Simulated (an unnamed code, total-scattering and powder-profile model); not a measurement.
## What does this PDF say?

The sample is crystalline Mn4Zn. Simulated PDF in the usual small-box form: Gaussian pair peaks weighted by bi bj/⟨b⟩² (atomic numbers for X-rays), the baseline −4πρ₀r, resolution damping and a Fourier cut at Qmax. Settings: X-ray weights (bi = Z), Uiso Zn 0.0108, Mn 0.0116 Å², Qmax 30 Å⁻¹, Qdamp 0.06 Å⁻¹, Qbroad 0 Å⁻¹, δ₂ 2 Å², r up to 10.0 Å.

r in Å, G in Å⁻²: 1.00 -1.2, 1.20 -1.4, 1.40 -1.6, 1.60 -1.8, 1.80 -2.1, 2.00 -2.2, 2.20 -0.5, 2.40 7.9, 2.60 6.6, 2.80 -1.6, 3.00 -3.4, 3.20 -3.0, 3.40 -0.8, 3.60 -0.4, 3.80 -3.2, 4.00 -2.3, 4.20 6.2, 4.40 6.0, 4.60 -2.1, 4.80 -1.5, 5.00 0.0, 5.20 -3.0, 5.40 0.8, 5.60 3.2, 5.80 -2.3, 6.00 -3.5, 6.20 -2.8, 6.40 2.3, 6.60 8.9, 6.80 0.4, 7.00 -4.4, 7.20 -3.4, 7.40 2.1, 7.60 1.3, 7.80 -0.8, 8.00 -1.1, 8.20 -1.3, 8.40 -1.8, 8.60 -0.5, 8.80 4.1, 9.00 7.3, 9.20 -2.2, 9.40 -4.5, 9.60 0.5, 9.80 -1.6, 10.00 -3.5

**Question.** Assign the peaks at low r and give the coordination.

| maximum (Å) | G (Å⁻²) | heaviest pairs near it |
| --- | --- | --- |
| 2.49 | 9.7 | Mn–Mn 2.354 to 2.519 Å, 10.5 per Mn on average; Zn–Zn 2.483 Å, 6 per Zn on average |
| 3.52 | 0.0 | Zn–Mn 3.610 Å, 6 per Zn on average; Mn–Mn 3.422 to 3.537 Å, 4.5 per Mn on average |
| 4.30 | 8.5 | Zn–Mn 4.306 to 4.382 Å, 18 per Zn on average; Mn–Mn 4.191 to 4.322 Å, 18 per Mn on average; Zn–Zn 4.301 Å, 6 per Zn on average |

Weights bi bj/⟨b⟩² an atom pair: Zn–Zn 1.33, Zn–Mn 1.11, Mn–Mn 0.92.

Further pairs under 3.3 Å, not among the heaviest above: Zn–Mn 2.620 Å, 6 per Zn.

Some elements scatter nearly alike (Zn and Mn), so their split among the neighbours comes from the model, not from G(r).

Below the shortest distance G follows −4πρ₀r with ρ₀ = 0.0919 Å⁻³, a slope of -1.154 Å⁻³. The cut at Qmax adds ripples of period 2π/Qmax = 0.21 Å.

The structure:

Space group R-3m (no. 166), a = 2.4833 Å, c = 30.5730 Å.

```csv
site,atom,x,y,z
3a,Zn,0,0,0
6c,Mn,2/3,1/3,0.7384
6c,Mn,0,0,0.7995
```

A made-up structure: cell and coordinates come from a PBEsol relaxation of a made-up starting structure.

Run time: 3.3 min on 4 threads of Arm Neoverse V2, shared host (unnamed code, cell relaxation, PBEsol, spin-polarised, Mn4Zn, 5 atoms, k-mesh 12×12×12, cutoff 420 eV).

[Logs are printed without paths, hosts, clocks, repeated set-up lines and the standing remarks that a program may print on its own settings, such as how far it seeks lower states.]

[A formula made up here can match a known compound.]
